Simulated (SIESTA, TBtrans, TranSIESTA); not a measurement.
# 1 layer of BaO(001) between Ca(100) leads: electron transport, first of a series, part 3 of 4

Aim: the trend of the conductance over a series that starts from 1 layer of BaO(001) between Ca(100) leads. The current runs along the third cell vector; the first and last atoms are layers of the leads.

SIESTA 5.4.2, TranSIESTA 5.4.2 and TBtrans 5.4.2; PBE, numerical atomic orbitals (DZP), PseudoDojo norm-conserving files converted to PSML; Green functions with half-infinite leads (the session's first sound run).

So far, conductance (G₀): step 4 (T(E) at 0 V, 15 atoms, case layers 1) 0.218. Also open channels of the lead: step 4 1.33.

## (5) The junction at zero bias, 16 atoms, case layers 2

This step: PBE, numerical atomic orbitals (DZP), PseudoDojo norm-conserving files converted to PSML; open system by non-equilibrium Green functions (TranSIESTA 5.4.2).

System of this step: 2 layers of BaO(001) between Ca(100) leads. The cell holds 16 atoms: 12 Ca, 2 O and 2 Ba. Cell: a = 3.903 Å, b = 3.903 Å, c = 37.960 Å, α = 90.0°, β = 90.0°, γ = 90.0°. Regions: left electrode layer, 4 atoms (4 Ca); scattering region, 8 atoms (4 Ca, 2 O and 2 Ba); right electrode layer, 4 atoms (4 Ca). The structure's axis is c.

Changed here: layers 2.

File DEV.fdf:

```
SystemLabel DEV
NumberOfAtoms 16
NumberOfSpecies 3
%block ChemicalSpeciesLabel
  1 20 Ca
  2 8 O
  3 56 Ba
%endblock ChemicalSpeciesLabel
LatticeConstant 1.0 Ang
%block LatticeVectors
  3.903229 0.000000 0.000000
  0.000000 3.903229 0.000000
  0.000000 0.000000 37.960000
%endblock LatticeVectors
AtomicCoordinatesFormat Ang
%block AtomicCoordinatesAndAtomicSpecies
  0.000000 0.000000 1.380000 1
  1.951615 1.951615 4.140000 1
  0.000000 0.000000 6.900000 1
  1.951615 1.951615 9.660000 1
  0.000000 0.000000 12.420000 1
  1.951615 1.951615 15.180000 1
  1.951615 1.951615 17.580000 2
  0.000000 0.000000 17.580000 3
  0.000000 0.000000 20.380000 2
  1.951615 1.951615 20.380000 3
  0.000000 0.000000 22.780000 1
  1.951615 1.951615 25.540000 1
  0.000000 0.000000 28.300000 1
  1.951615 1.951615 31.060000 1
  0.000000 0.000000 33.820000 1
  1.951615 1.951615 36.580000 1
%endblock AtomicCoordinatesAndAtomicSpecies
XC.Functional GGA
XC.Authors PBE
PAO.BasisSize DZP
PAO.EnergyShift 0.01 Ry
PAO.SplitNorm 0.15
Mesh.Cutoff 300 Ry
ElectronicTemperature 300 K
Spin non-polarized
MaxSCFIterations 200
SCF.MustConverge true
SCF.DM.Tolerance 0.002
SCF.H.Tolerance 0.03 eV
TS.SCF.DM.Tolerance 0.0001
TS.SCF.H.Tolerance 2.205e-04 Ry
SCF.Mixer.Method Pulay
SCF.Mixer.Weight 0.05
SCF.Mixer.History 10
WriteMullikenPop 1
%block kgrid.MonkhorstPack
  8 0 0 0.0
  0 8 0 0.0
  0 0 2 0.0
%endblock kgrid.MonkhorstPack
%block TS.Elecs
  Left
  Right
%endblock TS.Elecs
%block TS.Elec.Left
  HS ELEC.TSHS
  DM-init bulk
  chemical-potential Left
  semi-inf-direction -A3
  electrode-position 1
  bulk true
  Eta 0.0001 eV
  Out-of-core true
  tbt.Out-of-core false
%endblock TS.Elec.Left
%block TS.Elec.Right
  HS ELEC.TSHS
  DM-init bulk
  chemical-potential Right
  semi-inf-direction +A3
  electrode-position end -1
  bulk true
  Eta 0.0001 eV
  Out-of-core true
  tbt.Out-of-core false
%endblock TS.Elec.Right
%block TS.ChemPots
  Left
  Right
%endblock TS.ChemPots
%block TS.ChemPot.Left
  mu V/2
  contour.eq
    begin
      C-Left
      T-Left
    end
%endblock TS.ChemPot.Left
%block TS.Contour.C-Left
  part circle
  from -70.0 eV + V/2 to -10 kT + V/2
  points 40
  method g-legendre
%endblock TS.Contour.C-Left
%block TS.Contour.T-Left
  part tail
  from prev to inf
  points 10
  method g-fermi
%endblock TS.Contour.T-Left
%block TS.ChemPot.Right
  mu -V/2
  contour.eq
    begin
      C-Right
      T-Right
    end
%endblock TS.ChemPot.Right
%block TS.Contour.C-Right
  part circle
  from -70.0 eV - V/2 to -10 kT - V/2
  points 40
  method g-legendre
%endblock TS.Contour.C-Right
%block TS.Contour.T-Right
  part tail
  from prev to inf
  points 10
  method g-fermi
%endblock TS.Contour.T-Right
TS.Elecs.Neglect.Principal true
TS.Contours.Eq.Pole 2.5 eV
%block TS.Contours.nEq
  neq
%endblock TS.Contours.nEq
%block TS.Contour.nEq.neq
  part line
  from -|V|/2 - 5 kT to |V|/2 + 5 kT
  delta 0.02 eV
  method mid-rule
%endblock TS.Contour.nEq.neq
Diag.ParallelOverK true
SaveElectrostaticPotential true
DM.UseSaveDM true
SolutionMethod transiesta
TS.Voltage 0 eV
TS.SCF.dQ.Converge false
TS.Contours.nEq.Eta 0.005 eV
```

On the command line:

```
$ OMP_NUM_THREADS=1 mpirun -n 4 siesta DEV.fdf > s1.scf0.out
```

The log of the run:

```text
[...]
initatomlists: Number of atoms, orbitals, and projectors:     16   152   278
siesta: k-grid: Number of k-points = 77
ts: Voltage                                         =    0.0000 Volts
Attempting to read DM, EDM from TSDE file... Failed...
Attempting to read DM from file... Failed...
InitMesh: MESH = 48 x 48 x 400 = 921600
[...]
iscf     Eharris(eV)        E_KS(eV)     FreeEng(eV)     dDmax    Ef(eV) dHmax(eV)
[...]
ts-scf:   13   -18596.914350   -18596.976943   -18596.976943  0.001247 -3.288162  0.054557
[...]
ts-scf:   15   -18597.017934   -18597.006606   -18597.006606  0.000234 -3.288162  0.000719
ts-q:    71.743    39.709     0.271    39.709     0.271 -0.653E-02
ts-scf:   16   -18597.007626   -18597.007111   -18597.007111  0.000011 -3.288162  0.000194
[...]
SCF Convergence by DM+H criterion
max |DM_out - DM_in|         :     0.0000108655
max |H_out - H_in|      (eV) :     0.0001943746
     Q(TS) - Q(dev)          :    -0.0065298939
SCF cycle converged after 16 iterations
Total charge                  [Q]  :    151.99347
Excess charge                [dQ]  : -6.52989E-03
siesta:         Total =  -15051.397494
siesta:         Fermi =      -3.288162
Job completed
```

Run time: 56 s. Hardware: 4 MPI ranks of AMD EPYC 9R14 (Zen 4), shared host; peak memory 1.1 GiB.

The open region is not held to a fixed charge; it ends 0.0065 electron under neutrality, which is small. The largest force on an atom between the electrode layers and over 3 Å from them is 1.5 eV/Å, so this geometry lies well off its minimum at this level.

## (6) T(E) at 0 V, 16 atoms, case layers 2

This step: PBE, numerical atomic orbitals (DZP), PseudoDojo norm-conserving files converted to PSML; open system by non-equilibrium Green functions (TBtrans 5.4.2).

File TBT.fdf:

```
TS.Voltage 0 eV
%block TBT.k
  14 0 0 0.0
  0 14 0 0.0
  0 0 1 0.0
%endblock TBT.k
%block TBT.Contour.line
  from -1.02 eV to 1.02 eV
  delta 0.04 eV
  method mid-rule
%endblock TBT.Contour.line
TBT.T.Bulk true
TBT.DOS.Gf true
TBT.T.Eig 0
TBT.Elecs.Eta 0.0001 eV
%include DEV.fdf
```

On the command line:

```
$ OMP_NUM_THREADS=1 mpirun -n 4 tbtrans TBT.fdf > s1.tbt0.out
```

The log of the run:

```text
[set-up: chosen lines alone; mixer, timer, moment and ruler lines and repeats of a warning are left out throughout]
                           *  WELCOME TO TBtrans  *
reinit: Reading from file TBT.fdf
reinit: System Label: DEV
tbt: Number of transport k-points = 100
tbt: Electronic temperature (reference)             =  300.0000 K
tbt: No applied bias
tbt:           >> Electrodes <<
tbt: >> Left
tbt:   Chemical shift                               =    0.000000 eV
tbt:   Electronic temperature                       =  300.000000 K
[...]
tbt:   Chemical shift                               =    0.000000 eV
tbt:   Electronic temperature                       =  300.000000 K
tbt:   Electrode self-energy imaginary Eta          =  0.1000E-03 eV
ts:              >> TBtrans contour <<
 Left principal cell is perfect!
 Right principal cell is perfect!
Region (8): [A]-device
  [ 5 -- 12 ]
  [ 1 -- 4 ]
  [ 13 -- 16 ]
  [ 10 -- 12 ]
Region (2): [TRI] device region
tbt: [memory] sum of electrode and sparse: 1.436 MB
tbt: Estimated file size of DEV.TBT.nc: 3.022 MB
[...]
Currents (ensure entire Fermi function window):
Left -> Right, V [V] / I [A]:  0.00000     V /  0.00000     A
Left -> Right, V [V] / P [W]:  0.00000     V /  0.00000     W
```

The job ended after 8.9 s (4 MPI ranks; peak memory 0.18 GiB).

One spin. Transmission against energy, zero at the Fermi level:

```csv
energy (eV),transmission
-1.000,0.0547
-0.920,0.0575
-0.880,0.0587
-0.800,0.0551
-0.720,0.0608
-0.640,0.0570
-0.600,0.0575
-0.520,0.0638
-0.440,0.0579
-0.360,0.0608
-0.320,0.0591
-0.240,0.0677
-0.160,0.0702
-0.120,0.0903
-0.040,0.0778
0.000,0.0788
0.040,0.0787
0.120,0.0876
0.160,0.0987
0.240,0.0858
0.320,0.0645
0.360,0.0597
0.440,0.0723
0.520,0.0705
0.560,0.0729
0.600,0.0666
0.640,0.0658
0.720,0.0695
0.800,0.0727
0.880,0.0861
0.920,0.0882
1.000,0.138
```

The conductance is 0.0786 G0, 0.36 times that of the case layers 1. Per area that is a resistance of 0.0250 Ω µm², or 23.5 fΩ m² once the contact resistance of the lead's 1.315 channels (thermal mean) is taken off.

## (7) The junction at zero bias, 19 atoms, case layers 3

This step: PBE, numerical atomic orbitals (DZP), PseudoDojo norm-conserving files converted to PSML; open system by non-equilibrium Green functions (TranSIESTA 5.4.2).

System of this step: 3 layers of BaO(001) between Ca(100) leads. The cell holds 19 atoms: 13 Ca, 3 O and 3 Ba. Cell: a = 3.903 Å, b = 3.903 Å, c = 43.520 Å, α = 90.0°, β = 90.0°, γ = 90.0°. Regions: left electrode layer, 4 atoms (4 Ca); scattering region, 11 atoms (5 Ca, 3 O and 3 Ba); right electrode layer, 4 atoms (4 Ca). The structure's axis is c.

Changed here: layers 3.

Edit DEV.fdf of step 5 so:

```diff
@@ -1,3 +1,3 @@
 SystemLabel DEV
-NumberOfAtoms 16
+NumberOfAtoms 19
 NumberOfSpecies 3
@@ -12,3 +12,3 @@
   0.000000 3.903229 0.000000
-  0.000000 0.000000 37.960000
+  0.000000 0.000000 43.520000
 %endblock LatticeVectors
@@ -26,8 +26,11 @@
   1.951615 1.951615 20.380000 3
-  0.000000 0.000000 22.780000 1
-  1.951615 1.951615 25.540000 1
-  0.000000 0.000000 28.300000 1
-  1.951615 1.951615 31.060000 1
-  0.000000 0.000000 33.820000 1
-  1.951615 1.951615 36.580000 1
+  1.951615 1.951615 23.180000 2
+  0.000000 0.000000 23.180000 3
+  1.951615 1.951615 25.580000 1
+  0.000000 0.000000 28.340000 1
+  1.951615 1.951615 31.100000 1
+  0.000000 0.000000 33.860000 1
+  1.951615 1.951615 36.620000 1
+  0.000000 0.000000 39.380000 1
+  1.951615 1.951615 42.140000 1
 %endblock AtomicCoordinatesAndAtomicSpecies
```

On the command line:

```
$ OMP_NUM_THREADS=1 mpirun -n 4 siesta DEV.fdf > s2.scf0.out
```

The log of the run:

```text
[...]
initatomlists: Number of atoms, orbitals, and projectors:     19   183   327
siesta: k-grid: Number of k-points = 77
ts: Voltage                                         =    0.0000 Volts
Attempting to read DM, EDM from TSDE file... Failed...
Attempting to read DM from file... Failed...
InitMesh: MESH = 48 x 48 x 480 = 1105920
[...]
iscf     Eharris(eV)        E_KS(eV)     FreeEng(eV)     dDmax    Ef(eV) dHmax(eV)
[...]
ts-scf:   12   -20862.862402   -20862.888031   -20862.888031  0.002104 -3.280987  0.500417
[...]
ts-scf:   14   -20863.062784   -20863.070873   -20863.070873  0.000267 -3.280987  0.001478
ts-q:    97.730    39.709     0.272    39.709     0.284 -0.557E-02
ts-scf:   15   -20863.070423   -20863.070650   -20863.070650  0.000013 -3.280987  0.000584
[...]
SCF Convergence by DM+H criterion
max |DM_out - DM_in|         :     0.0000128696
max |H_out - H_in|      (eV) :     0.0005842730
     Q(TS) - Q(dev)          :    -0.0055660627
SCF cycle converged after 15 iterations
Total charge                  [Q]  :    177.99443
Excess charge                [dQ]  : -5.56606E-03
siesta:         Total =  -17317.461033
siesta:         Fermi =      -3.280987
Job completed
```

The job ended after 71 s (4 MPI ranks; peak memory 1.2 GiB).

The open region is not held to a fixed charge; it ends 0.0056 electron under neutrality, which is small. The largest force on an atom between the electrode layers and over 3 Å from them is 1.5 eV/Å, so this geometry lies well off its minimum at this level.

## (8) T(E) at 0 V, 19 atoms, case layers 3

This step: PBE, numerical atomic orbitals (DZP), PseudoDojo norm-conserving files converted to PSML; open system by non-equilibrium Green functions (TBtrans 5.4.2).

TBT.fdf is that of step 6.

On the command line:

```
$ OMP_NUM_THREADS=1 mpirun -n 4 tbtrans TBT.fdf > s2.tbt0.out
```

The log of the run:

```text
[set-up: chosen lines alone; mixer, timer, moment and ruler lines and repeats of a warning are left out throughout]
                           *  WELCOME TO TBtrans  *
reinit: Reading from file TBT.fdf
reinit: System Label: DEV
tbt: Number of transport k-points = 100
tbt: Electronic temperature (reference)             =  300.0000 K
tbt: No applied bias
tbt:           >> Electrodes <<
tbt: >> Left
tbt:   Chemical shift                               =    0.000000 eV
tbt:   Electronic temperature                       =  300.000000 K
[...]
tbt:   Chemical shift                               =    0.000000 eV
tbt:   Electronic temperature                       =  300.000000 K
tbt:   Electrode self-energy imaginary Eta          =  0.1000E-03 eV
ts:              >> TBtrans contour <<
 Left principal cell is perfect!
 Right principal cell is perfect!
Region (11): [A]-device
  [ 5 -- 15 ]
  [ 1 -- 4 ]
  [ 16 -- 19 ]
  [ 13 -- 15 ]
Region (3): [TRI] device region
tbt: [memory] sum of electrode and sparse: 1.745 MB
tbt: Estimated file size of DEV.TBT.nc: 3.625 MB
[...]
Currents (ensure entire Fermi function window):
Left -> Right, V [V] / I [A]:  0.00000     V /  0.00000     A
Left -> Right, V [V] / P [W]:  0.00000     V /  0.00000     W
```

Elapsed: 9.2 s, on 4 MPI ranks; peak memory 0.18 GiB.

One spin. The transmission by energy, zero at the Fermi level:

```csv
energy (eV),transmission
-1.000,0.0110
-0.920,0.0113
-0.880,0.0113
-0.800,0.0112
-0.720,0.0121
-0.640,0.0120
-0.600,0.0122
-0.520,0.0137
-0.440,0.0131
-0.360,0.0145
-0.320,0.0146
-0.240,0.0163
-0.160,0.0184
-0.120,0.0229
-0.040,0.0227
0.000,0.0250
0.040,0.0276
0.120,0.0368
0.160,0.0387
0.240,0.0147
0.320,0.00769
0.360,0.00696
0.440,0.00577
0.520,0.00716
0.600,0.0140
0.640,0.0186
0.720,0.0318
0.800,0.0453
0.880,0.0612
0.920,0.0687
1.000,0.110
```

The conductance is 0.0254 G0, 0.12 times that of the case layers 1. Per area that is a resistance of 0.0774 Ω µm².

## (9) The junction at zero bias, 20 atoms, case layers 4

This step: PBE, numerical atomic orbitals (DZP), PseudoDojo norm-conserving files converted to PSML; open system by non-equilibrium Green functions (TranSIESTA 5.4.2).

System of this step: 4 layers of BaO(001) between Ca(100) leads. The cell holds 20 atoms: 12 Ca, 4 O and 4 Ba. Its edges and angles: a = 3.903 Å, b = 3.903 Å, c = 43.560 Å, α = 90.0°, β = 90.0°, γ = 90.0°. Regions: left electrode layer, 4 atoms (4 Ca); scattering region, 12 atoms (4 Ca, 4 O and 4 Ba); right electrode layer, 4 atoms (4 Ca). The structure's axis is c.

Changed here: layers 4.

Edit DEV.fdf of step 7 so:

```diff
@@ -1,3 +1,3 @@
 SystemLabel DEV
-NumberOfAtoms 19
+NumberOfAtoms 20
 NumberOfSpecies 3
@@ -12,3 +12,3 @@
   0.000000 3.903229 0.000000
-  0.000000 0.000000 43.520000
+  0.000000 0.000000 43.560000
 %endblock LatticeVectors
@@ -28,9 +28,10 @@
   0.000000 0.000000 23.180000 3
-  1.951615 1.951615 25.580000 1
-  0.000000 0.000000 28.340000 1
-  1.951615 1.951615 31.100000 1
-  0.000000 0.000000 33.860000 1
-  1.951615 1.951615 36.620000 1
-  0.000000 0.000000 39.380000 1
-  1.951615 1.951615 42.140000 1
+  0.000000 0.000000 25.980000 2
+  1.951615 1.951615 25.980000 3
+  0.000000 0.000000 28.380000 1
+  1.951615 1.951615 31.140000 1
+  0.000000 0.000000 33.900000 1
+  1.951615 1.951615 36.660000 1
+  0.000000 0.000000 39.420000 1
+  1.951615 1.951615 42.180000 1
 %endblock AtomicCoordinatesAndAtomicSpecies
```

On the command line:

```
$ OMP_NUM_THREADS=1 mpirun -n 4 siesta DEV.fdf > s3.scf0.out
```

The log of the run:

```text
[...]
initatomlists: Number of atoms, orbitals, and projectors:     20   196   340
siesta: k-grid: Number of k-points = 77
ts: Voltage                                         =    0.0000 Volts
Attempting to read DM, EDM from TSDE file... Failed...
Attempting to read DM from file... Failed...
InitMesh: MESH = 48 x 48 x 480 = 1105920
[...]
iscf     Eharris(eV)        E_KS(eV)     FreeEng(eV)     dDmax    Ef(eV) dHmax(eV)
[...]
ts-scf:   13   -21024.718688   -21024.729852   -21024.729852  0.000315 -3.287338  0.018719
[...]
ts-scf:   15   -21024.730409   -21024.735702   -21024.735702  0.000150 -3.287338  0.000207
ts-q:   103.742    39.709     0.271    39.709     0.271 -0.730E-02
ts-scf:   16   -21024.736622   -21024.736159   -21024.736159  0.000019 -3.287338  0.001666
[...]
SCF Convergence by DM+H criterion
max |DM_out - DM_in|         :     0.0000191113
max |H_out - H_in|      (eV) :     0.0016664169
     Q(TS) - Q(dev)          :    -0.0073016087
SCF cycle converged after 16 iterations
Total charge                  [Q]  :    183.99270
Excess charge                [dQ]  : -7.30161E-03
siesta:         Total =  -17479.126542
siesta:         Fermi =      -3.287338
Job completed
```

Elapsed: 73 s, on 4 MPI ranks; peak memory 1.2 GiB.

The open region is not held to a fixed charge; it ends 0.0073 electron under neutrality, which is small. The largest force on an atom between the electrode layers and over 3 Å from them is 1.5 eV/Å, so this geometry lies well off its minimum at this level.

## (10) Transmission at zero bias, 20 atoms, case layers 4

This step: PBE, numerical atomic orbitals (DZP), PseudoDojo norm-conserving files converted to PSML; open system by non-equilibrium Green functions (TBtrans 5.4.2).

TBT.fdf is that of step 8.

On the command line:

```
$ OMP_NUM_THREADS=1 mpirun -n 4 tbtrans TBT.fdf > s3.tbt0.out
```

The log of the run:

```text
[set-up: chosen lines alone; mixer, timer, moment and ruler lines and repeats of a warning are left out throughout]
                           *  WELCOME TO TBtrans  *
reinit: Reading from file TBT.fdf
reinit: System Label: DEV
tbt: Number of transport k-points = 100
tbt: Electronic temperature (reference)             =  300.0000 K
tbt: No applied bias
tbt:           >> Electrodes <<
tbt: >> Left
tbt:   Chemical shift                               =    0.000000 eV
tbt:   Electronic temperature                       =  300.000000 K
[...]
tbt:   Chemical shift                               =    0.000000 eV
tbt:   Electronic temperature                       =  300.000000 K
tbt:   Electrode self-energy imaginary Eta          =  0.1000E-03 eV
ts:              >> TBtrans contour <<
 Left principal cell is perfect!
 Right principal cell is perfect!
Region (12): [A]-device
  [ 5 -- 16 ]
  [ 1 -- 4 ]
  [ 17 -- 20 ]
  [ 14 -- 16 ]
Region (3): [TRI] device region
tbt: [memory] sum of electrode and sparse: 1.946 MB
tbt: Estimated file size of DEV.TBT.nc: 3.878 MB
[...]
Currents (ensure entire Fermi function window):
Left -> Right, V [V] / I [A]:  0.00000     V /  0.00000     A
Left -> Right, V [V] / P [W]:  0.00000     V /  0.00000     W
```

Elapsed: 10 s, on 4 MPI ranks; peak memory 0.19 GiB.

One spin. Transmission against energy, zero at the Fermi level:

```csv
energy (eV),transmission
-1.000,0.00208
-0.920,0.00216
-0.800,0.00226
-0.720,0.00246
-0.600,0.00272
-0.520,0.00311
-0.440,0.00338
-0.320,0.00426
-0.240,0.00538
-0.160,0.00660
-0.040,0.0105
0.000,0.0128
0.040,0.0159
0.160,0.0302
0.240,0.00568
0.320,0.00208
0.440,0.00263
0.520,0.0134
0.600,0.0299
0.720,0.0479
0.800,0.0537
0.920,0.0690
1.000,0.0903
```

The conductance is 0.0133 G0, 0.061 times that of the case layers 1. The thermopower is negative, since T(E) rises through the Fermi level. Per area that is a resistance of 0.147 Ω µm².

## (11) The junction at zero bias, 23 atoms, case layers 5

This step: PBE, numerical atomic orbitals (DZP), PseudoDojo norm-conserving files converted to PSML; open system by non-equilibrium Green functions (TranSIESTA 5.4.2).

System of this step: 5 layers of BaO(001) between Ca(100) leads. The cell holds 23 atoms: 13 Ca, 5 O and 5 Ba. Cell: a = 3.903 Å, b = 3.903 Å, c = 49.120 Å, α = 90.0°, β = 90.0°, γ = 90.0°. Regions: left electrode layer, 4 atoms (4 Ca); scattering region, 15 atoms (5 Ca, 5 O and 5 Ba); right electrode layer, 4 atoms (4 Ca). The structure's axis is c.

Changed here: layers 5.

Edit DEV.fdf of step 9 so:

```diff
@@ -1,3 +1,3 @@
 SystemLabel DEV
-NumberOfAtoms 20
+NumberOfAtoms 23
 NumberOfSpecies 3
@@ -12,3 +12,3 @@
   0.000000 3.903229 0.000000
-  0.000000 0.000000 43.560000
+  0.000000 0.000000 49.120000
 %endblock LatticeVectors
@@ -30,8 +30,11 @@
   1.951615 1.951615 25.980000 3
-  0.000000 0.000000 28.380000 1
-  1.951615 1.951615 31.140000 1
-  0.000000 0.000000 33.900000 1
-  1.951615 1.951615 36.660000 1
-  0.000000 0.000000 39.420000 1
-  1.951615 1.951615 42.180000 1
+  1.951615 1.951615 28.780000 2
+  0.000000 0.000000 28.780000 3
+  1.951615 1.951615 31.180000 1
+  0.000000 0.000000 33.940000 1
+  1.951615 1.951615 36.700000 1
+  0.000000 0.000000 39.460000 1
+  1.951615 1.951615 42.220000 1
+  0.000000 0.000000 44.980000 1
+  1.951615 1.951615 47.740000 1
 %endblock AtomicCoordinatesAndAtomicSpecies
```

On the command line:

```
$ OMP_NUM_THREADS=1 mpirun -n 4 siesta DEV.fdf > s4.scf0.out
```

The log of the run:

```text
[...]
initatomlists: Number of atoms, orbitals, and projectors:     23   227   389
siesta: k-grid: Number of k-points = 77
ts: Voltage                                         =    0.0000 Volts
Attempting to read DM, EDM from TSDE file... Failed...
Attempting to read DM from file... Failed...
InitMesh: MESH = 48 x 48 x 512 = 1179648
[...]
iscf     Eharris(eV)        E_KS(eV)     FreeEng(eV)     dDmax    Ef(eV) dHmax(eV)
[...]
ts-scf:   12   -23290.758285   -23290.820732   -23290.820732  0.001888 -3.282308  0.015328
[...]
ts-scf:   14   -23290.817115   -23290.813842   -23290.813842  0.000314 -3.282308  0.001991
ts-q:   129.730    39.709     0.272    39.709     0.284 -0.634E-02
ts-scf:   15   -23290.813181   -23290.813513   -23290.813513  0.000009 -3.282308  0.001462
[...]
SCF Convergence by DM+H criterion
max |DM_out - DM_in|         :     0.0000093849
max |H_out - H_in|      (eV) :     0.0014616998
     Q(TS) - Q(dev)          :    -0.0063353881
SCF cycle converged after 15 iterations
Total charge                  [Q]  :    209.99366
Excess charge                [dQ]  : -6.33539E-03
siesta:         Total =  -19745.203896
siesta:         Fermi =      -3.282308
Job completed
```

Run time: 86 s. Hardware: 4 MPI ranks; peak memory 1.2 GiB.

The open region is not held to a fixed charge; it ends 0.0063 electron under neutrality, which is small. The largest force on an atom between the electrode layers and over 3 Å from them is 1.5 eV/Å, so this geometry lies well off its minimum at this level.

(Part 3 of 4 ends here.)

[Logs are printed without paths, hosts, clocks, repeated set-up lines and the standing remarks that a program may print on its own settings, such as how far it seeks lower states.]

[Hosts, paths, dates, database ids (printed as entryN), source tags and the programs' standing remarks are cut or masked in the printed files.]

[The hand estimate by Mott's formula is printed only where it lies within 25 % of the full integral.]
